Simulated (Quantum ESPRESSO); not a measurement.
# Band extrema and thermoelectric coefficients of ZnS (3C polytype, cell built by hand), part 3 of 5

How do electrons and holes move in ZnS (3C polytype, cell built by hand)? Find the band edges, their curvature and the transport coefficients against doping.

Quantum ESPRESSO 7.5; DFT PBEsol, scalar-relativistic, plane waves, GBRV ultrasoft pseudopotentials.

So far, gap on the ground-state mesh (eV): step 2 (a first look on a coarse mesh) 1.96; step 3 (relaxing the structure) 2.09. The relaxed cell has a = 5.351 Å (conventional setting).

### Step 4. Ground state

The self-consistent density of the unstrained cell, on which its band runs build.

Contents of scf.in:

```
&control
   calculation = 'scf'
   prefix = 'x'
   outdir = './tmp'
   pseudo_dir = './pseudo'
   tprnfor = .true.
   tstress = .true.
/
&system
   ibrav = 0
   nat = 2
   ntyp = 2
   ecutwfc = 45.0
   ecutrho = 270.0
   occupations = 'fixed'
   nbnd = 15
/
&electrons
   conv_thr = 1.0d-12
   mixing_beta = 0.7
   electron_maxstep = 100
/
ATOMIC_SPECIES
 Zn     65.3800  Zn.upf
 S      32.0600  S.upf
CELL_PARAMETERS angstrom
     0.000000000    2.675377922    2.675377922
     2.675377922    0.000000000    2.675377922
     2.675377922    2.675377922    0.000000000
ATOMIC_POSITIONS crystal
 Zn     0.000000000   0.000000000   0.000000000
 S      0.750000000   0.750000000   0.750000000
K_POINTS automatic
 8 8 8 0 0 0
```

On the command line:

```console
$ OMP_NUM_THREADS=1 mpirun -n 4 pw.x -nk 4 -in scf.in > scf.out
```

What it wrote:

```text
[banner, memory and clock lines left out]
Program PWSCF v.7.5

     Message from routine setup:
     using ibrav=0 with symmetry is DISCOURAGED, use correct ibrav instead

     G-vector sticks info

     bravais-lattice index     =            0
     lattice parameter (alat)  =       7.1499  a.u.
     unit-cell volume          =     258.4533 (a.u.)^3
     number of atoms/cell      =            2
     number of atomic types    =            2
     number of electrons       =        26.00
     number of Kohn-Sham states=           15
     kinetic-energy cutoff     =      45.0000  Ry
     charge density cutoff     =     270.0000  Ry
     scf convergence threshold =      1.0E-12
     mixing beta               =       0.7000
     number of iterations used =            8  plain     mixing
     Exchange-correlation= SLA  PW   PSX  PSC
                           (   1   4  10   8   0   0   0)

     celldm(1)=   7.149884  celldm(2)=   0.000000  celldm(3)=   0.000000
     celldm(4)=   0.000000  celldm(5)=   0.000000  celldm(6)=   0.000000

     crystal axes: (cart. coord. in units of alat)
               a(1) = (   0.000000   0.707107   0.707107 )
               a(2) = (   0.707107   0.000000   0.707107 )
               a(3) = (   0.707107   0.707107   0.000000 )

     reciprocal axes: (cart. coord. in units 2 pi/alat)
               b(1) = ( -0.707107  0.707107  0.707107 )
               b(2) = (  0.707107 -0.707107  0.707107 )
               b(3) = (  0.707107  0.707107 -0.707107 )

     PseudoPot. # 1 for Zn read from file:
     ./pseudo/Zn.upf
     Pseudo is Ultrasoft, Zval = 20.0
     Using radial grid of  943 points,  6 beta functions with:
                l(1) =   0
                l(2) =   0
                l(3) =   1
                l(4) =   1
                l(5) =   2
                l(6) =   2
     Q(r) pseudized with  8 coefficients,  rinner =    1.100   1.100   1.100
                                                       1.100   1.100

     PseudoPot. # 2 for S  read from file:
     ./pseudo/S.upf
     Pseudo is Ultrasoft + core correction, Zval =  6.0
     Using radial grid of  907 points,  6 beta functions with:
                l(1) =   0
                l(2) =   0
                l(3) =   1
                l(4) =   1
                l(5) =   2
                l(6) =   2
     Q(r) pseudized with  8 coefficients,  rinner =    1.300   1.300   1.300
                                                       1.300   1.300

     atomic species   valence    mass     pseudopotential
     Zn               20.00    65.38000     Zn( 1.00)
     S                 6.00    32.06000     S ( 1.00)

     24 Sym. Ops. (no inversion) found

   Cartesian axes

     site n.     atom                  positions (alat units)
         1        Zn     tau(   1) = (   0.0000000   0.0000000   0.0000000  )
         2        S      tau(   2) = (   1.0606602   1.0606602   1.0606602  )

     number of k points=    29
                       cart. coord. in units 2pi/alat
        k(    1) = (   0.0000000   0.0000000   0.0000000), wk =   0.0039062
        k(    2) = (   0.0883883   0.0883883  -0.0883883), wk =   0.0312500
        k(    3) = (   0.1767767   0.1767767  -0.1767767), wk =   0.0312500
        k(    4) = (   0.2651650   0.2651650  -0.2651650), wk =   0.0312500
        k(    5) = (  -0.3535534  -0.3535534   0.3535534), wk =   0.0156250
        k(    6) = (   0.1767767   0.0000000   0.0000000), wk =   0.0234375
        k(    7) = (   0.2651650   0.0883883  -0.0883883), wk =   0.0937500
        k(    8) = (   0.3535534   0.1767767  -0.1767767), wk =   0.0937500
        k(    9) = (  -0.2651650  -0.4419417   0.4419417), wk =   0.0937500
        k(   10) = (  -0.1767767  -0.3535534   0.3535534), wk =   0.0937500
        k(   11) = (  -0.0883883  -0.2651650   0.2651650), wk =   0.0937500
        k(   12) = (   0.0000000  -0.1767767   0.1767767), wk =   0.0468750
        k(   13) = (   0.3535534   0.0000000   0.0000000), wk =   0.0234375
        k(   14) = (   0.4419417   0.0883883  -0.0883883), wk =   0.0937500
        k(   15) = (  -0.1767767  -0.5303301   0.5303301), wk =   0.0937500
        k(   16) = (  -0.0883883  -0.4419417   0.4419417), wk =   0.0937500
[...]
k(   22) = (   0.3535534   0.1767767   0.0000000), wk =   0.0937500
        k(   23) = (  -0.2651650  -0.4419417   0.6187184), wk =   0.1875000
        k(   24) = (  -0.1767767  -0.3535534   0.5303301), wk =   0.0937500
        k(   25) = (  -0.1767767  -0.5303301   0.7071068), wk =   0.0937500
        k(   26) = (  -0.0883883  -0.4419417   0.6187184), wk =   0.1875000
        k(   27) = (   0.0000000  -0.3535534   0.5303301), wk =   0.0937500
        k(   28) = (  -0.7071068   0.1767767  -0.0000000), wk =   0.0468750
        k(   29) = (  -0.7071068   0.3535534   0.0000000), wk =   0.0234375

     Dense  grid:    19579 G-vectors     FFT dimensions: (  40,  40,  40)

     Smooth grid:    10489 G-vectors     FFT dimensions: (  32,  32,  32)

     Initial potential from superposition of free atoms

     starting charge      25.9998, renormalised to      26.0000
     Starting wfcs are   17 randomized atomic wfcs

     per-process dynamical memory:    33.6 Mb

     Self-consistent Calculation

     iteration #  1     ecut=    45.00 Ry     beta= 0.70
     Davidson diagonalization with overlap
     ethr =  1.00E-02,  avg # of iterations =  3.5

     Threshold (ethr) on eigenvalues was too large:
     Diagonalizing with lowered threshold

     Davidson diagonalization with overlap
     ethr =  3.75E-04,  avg # of iterations =  2.0

     total energy              =    -485.32957141 Ry
     estimated scf accuracy    <       0.09784091 Ry

     iteration #  2     ecut=    45.00 Ry     beta= 0.70
     Davidson diagonalization with overlap
     ethr =  3.76E-04,  avg # of iterations =  2.7

     total energy              =    -485.35173020 Ry
     estimated scf accuracy    <       0.09031209 Ry

     iteration #  3     ecut=    45.00 Ry     beta= 0.70
     Davidson diagonalization with overlap
     ethr =  3.47E-04,  avg # of iterations =  2.0

     total energy              =    -485.37101383 Ry
     estimated scf accuracy    <       0.00238733 Ry

     iteration #  4     ecut=    45.00 Ry     beta= 0.70
     Davidson diagonalization with overlap
     ethr =  9.18E-06,  avg # of iterations =  4.0

     total energy              =    -485.37162304 Ry
     estimated scf accuracy    <       0.00015680 Ry

     iteration #  5     ecut=    45.00 Ry     beta= 0.70
     Davidson diagonalization with overlap
     ethr =  6.03E-07,  avg # of iterations =  2.3

[...]
iteration #  7     ecut=    45.00 Ry     beta= 0.70
     Davidson diagonalization with overlap
     ethr =  4.51E-10,  avg # of iterations =  4.5

     total energy              =    -485.37163964 Ry
     estimated scf accuracy    <       0.00000006 Ry

     iteration #  8     ecut=    45.00 Ry     beta= 0.70
     Davidson diagonalization with overlap
     ethr =  2.37E-10,  avg # of iterations =  2.0

     total energy              =    -485.37163965 Ry
     estimated scf accuracy    <          4.9E-10 Ry

     iteration #  9     ecut=    45.00 Ry     beta= 0.70
     Davidson diagonalization with overlap
     ethr =  1.88E-12,  avg # of iterations =  4.9

     total energy              =    -485.37163965 Ry
     estimated scf accuracy    <          2.8E-10 Ry

     iteration # 10     ecut=    45.00 Ry     beta= 0.70
     Davidson diagonalization with overlap
     ethr =  1.08E-12,  avg # of iterations =  2.0

     total energy              =    -485.37163965 Ry
     estimated scf accuracy    <          9.6E-12 Ry

     iteration # 11     ecut=    45.00 Ry     beta= 0.70
     Davidson diagonalization with overlap
     ethr =  1.00E-13,  avg # of iterations =  3.0

     total energy              =    -485.37163965 Ry
     estimated scf accuracy    <          1.8E-12 Ry

     iteration # 12     ecut=    45.00 Ry     beta= 0.70
     Davidson diagonalization with overlap
     ethr =  1.00E-13,  avg # of iterations =  1.0

     End of self-consistent calculation

          k = 0.0000 0.0000 0.0000 (  1363 PWs)   bands (ev):

  -117.5881 -71.9172 -71.9172 -71.9172  -6.2977   0.5772   0.5772   0.5772
     1.1137   1.1137   7.0738   7.0738   7.0738   9.1687  13.3220

          k = 0.0884 0.0884-0.0884 (  1315 PWs)   bands (ev):

  -117.5880 -71.9170 -71.9170 -71.9170  -6.1726   0.5741   0.5998   0.5998
     1.1118   1.1118   5.9113   6.9155   6.9155  10.0046  13.2410

          k = 0.1768 0.1768-0.1768 (  1329 PWs)   bands (ev):

  -117.5880 -71.9171 -71.9170 -71.9170  -5.8442   0.6107   0.6488   0.6488
     1.1150   1.1150   4.1275   6.5730   6.5730  10.5105  13.9369

          k = 0.2652 0.2652-0.2652 (  1323 PWs)   bands (ev):

  -117.5880 -71.9171 -71.9171 -71.9171  -5.4678   0.6875   0.6875   0.8207
     1.1333   1.1333   2.5428   6.2693   6.2693  10.3983  13.9417

          k =-0.3536-0.3536 0.3536 (  1308 PWs)   bands (ev):

  -117.5880 -71.9171 -71.9170 -71.9170  -5.2933   0.6996   0.6996   1.1464
     1.1464   1.3170   1.5172   6.1515   6.1515  10.3130  13.8526

          k = 0.1768 0.0000 0.0000 (  1315 PWs)   bands (ev):

  -117.5880 -71.9170 -71.9170 -71.9170  -6.1309   0.5513   0.6187   0.6187
     1.0952   1.1259   5.9736   6.6338   6.6338  10.3843  12.5934

          k = 0.2652 0.0884-0.0884 (  1329 PWs)   bands (ev):

  -117.5880 -71.9171 -71.9171 -71.9170  -5.8693   0.5530   0.6700   0.6705
     1.0861   1.1368   4.6336   6.2305   6.3127  11.1079  12.5025

          k = 0.3536 0.1768-0.1768 (  1327 PWs)   bands (ev):

  -117.5880 -71.9171 -71.9171 -71.9171  -5.5030   0.6403   0.7168   0.7596
     1.1132   1.1496   3.0810   5.8684   5.9442  11.1221  13.2377

          k =-0.2652-0.4419 0.4419 (  1320 PWs)   bands (ev):

  -117.5880 -71.9172 -71.9171 -71.9170  -5.2504   0.6942   0.7333   1.0333
     1.1497   1.2698   1.8663   5.4948   5.9060  11.0395  13.2816

          k =-0.1768-0.3536 0.3536 (  1311 PWs)   bands (ev):

  -117.5880 -71.9171 -71.9170 -71.9170  -5.3089   0.7001   0.7211   0.9617
     1.1228   1.1828   2.2138   5.3621   6.1309  11.1039  13.4436

          k =-0.0884-0.2652 0.2652 (  1327 PWs)   bands (ev):

  -117.5880 -71.9171 -71.9171 -71.9171  -5.6289   0.6544   0.6810   0.6951
     1.0960   1.1463   3.5732   5.5559   6.5165  11.2238  13.6621

          k = 0.0000-0.1768 0.1768 (  1321 PWs)   bands (ev):

  -117.5880 -71.9171 -71.9170 -71.9170  -5.9789   0.5746   0.6278   0.6448
     1.0962   1.1264   5.0144   6.1529   6.8584  10.8038  13.0406

          k = 0.3536 0.0000 0.0000 (  1331 PWs)   bands (ev):

  -117.5880 -71.9171 -71.9171 -71.9171  -5.6923   0.5062   0.7330   0.7330
     1.0679   1.1549   4.4337   5.7538   5.7538  11.3734  11.6288

          k = 0.4419 0.0884-0.0884 (  1315 PWs)   bands (ev):

  -117.5880 -71.9171 -71.9170 -71.9170  -5.3923   0.5427   0.7947   0.8053
     1.1054   1.1676   3.4489   5.1950   5.4175  11.2284  11.9935

          k =-0.1768-0.5303 0.5303 (  1314 PWs)   bands (ev):

  -117.5880 -71.9171 -71.9170 -71.9170  -5.1381   0.6479   0.8191   0.9286
     1.1610   1.2795   2.4177   4.5294   5.3755  11.2637  13.0109

          k =-0.0884-0.4419 0.4419 (  1314 PWs)   bands (ev):

  -117.5880 -71.9171 -71.9171 -71.9170  -5.1085   0.6924   0.8007   1.0481
     1.1263   1.3354   2.1804   4.1435   5.6474  11.5451  13.4873

          k = 0.0000-0.3536 0.3536 (  1320 PWs)   bands (ev):

[...]
k = 0.5303-0.0000 0.0000 (  1303 PWs)   bands (ev):

[...]
k =-0.0884-0.6187 0.6187 (  1312 PWs)   bands (ev):

[...]
k = 0.0000-0.5303 0.5303 (  1306 PWs)   bands (ev):

[...]
k =-0.7071 0.0000 0.0000 (  1298 PWs)   bands (ev):

[...]
k = 0.3536 0.1768 0.0000 (  1322 PWs)   bands (ev):

  -117.5880 -71.9171 -71.9171 -71.9171  -5.5859   0.5819   0.7164   0.7434
     1.0872   1.1549   3.8310   5.2515   6.1128  11.8616  12.3217

          k =-0.2652-0.4419 0.6187 (  1313 PWs)   bands (ev):

  -117.5880 -71.9171 -71.9170 -71.9170  -5.2702   0.6850   0.7476   0.8846
     1.1306   1.1865   2.7256   4.7075   5.7191  11.9457  12.9390

          k =-0.1768-0.3536 0.5303 (  1316 PWs)   bands (ev):

  -117.5880 -71.9171 -71.9171 -71.9171  -5.1279   0.7070   0.7721   1.0448
     1.1257   1.3978   1.9622   4.5901   5.5156  11.9257  12.8457

          k =-0.1768-0.5303 0.7071 (  1314 PWs)   bands (ev):

  -117.5880 -71.9171 -71.9171 -71.9170  -5.1482   0.5979   0.8258   0.9043
     1.1636   1.2138   2.8562   4.5592   5.0354  11.4836  12.0224

          k =-0.0884-0.4419 0.6187 (  1312 PWs)   bands (ev):

  -117.5880 -71.9171 -71.9171 -71.9170  -5.0039   0.6785   0.8483   1.0022
     1.1286   1.4439   2.3112   4.0095   4.8673  11.8100  13.0192

          k = 0.0000-0.3536 0.5303 (  1318 PWs)   bands (ev):

  -117.5880 -71.9171 -71.9171 -71.9171  -5.0584   0.7096   0.8063   1.0368
     1.1057   1.3520   2.4176   3.8949   5.2066  12.2080  13.3288

          k =-0.7071 0.1768-0.0000 (  1302 PWs)   bands (ev):

  -117.5880 -71.9170 -71.9170 -71.9170  -4.9512   0.6022   0.9076   0.9631
     1.1644   1.4424   2.3229   4.4049   4.4433  11.1527  11.8562

          k =-0.7071 0.3536 0.0000 (  1316 PWs)   bands (ev):

  -117.5880 -71.9171 -71.9171 -71.9171  -4.9479   0.7046   0.8796   1.0392
     1.0720   1.5470   2.2898   4.1222   4.1993  12.6197  13.1764

     highest occupied, lowest unoccupied level (ev):     7.0738    9.1687

!    total energy              =    -485.37163965 Ry
     estimated scf accuracy    <          2.1E-13 Ry

     The total energy is the sum of the following terms:
     one-electron contribution =    -450.92118992 Ry
     hartree contribution      =     232.43441954 Ry
     xc contribution           =     -50.15416725 Ry
     ewald contribution        =    -216.73070202 Ry

     convergence has been achieved in  12 iterations

     Forces acting on atoms (cartesian axes, Ry/au):

     atom    1 type  1   force =     0.00000000   -0.00000000   -0.00000000
     atom    2 type  2   force =    -0.00000000    0.00000000    0.00000000

     Total force =     0.000000     Total SCF correction =     0.000000

     Computing stress (Cartesian axis) and pressure

          total   stress  (Ry/bohr**3)                   (kbar)     P=        0.48
   0.00000324  -0.00000000  -0.00000000            0.48       -0.00       -0.00
  -0.00000000   0.00000324   0.00000000           -0.00        0.48        0.00
  -0.00000000   0.00000000   0.00000324           -0.00        0.00        0.48

     XML data file, charge density, pseudopotentials, collected wavefunctions
```

Wall time 8.7 s (4 MPI ranks of Intel Xeon at 2.70GHz, shared host); peak memory 0.08 GiB; 33 s of CPU time.

This step gave:

| Property | Result |
| --- | --- |
| pressure | 0.04800 GPa |

At this level the gap is 2.09 eV on the k-mesh of the self-consistent run, which can miss the band edges.

(Continued in part 4 of 5.)

[Launcher and loader lines and one remark on files are left out of these logs.]

[Logs are printed without paths, hosts, clocks, repeated set-up lines and the standing remarks that a program may print on its own settings, such as how far it seeks lower states.]

[Hosts, paths, dates, database ids (printed as entryN), source tags and the programs' standing remarks are cut or masked in the printed files.]
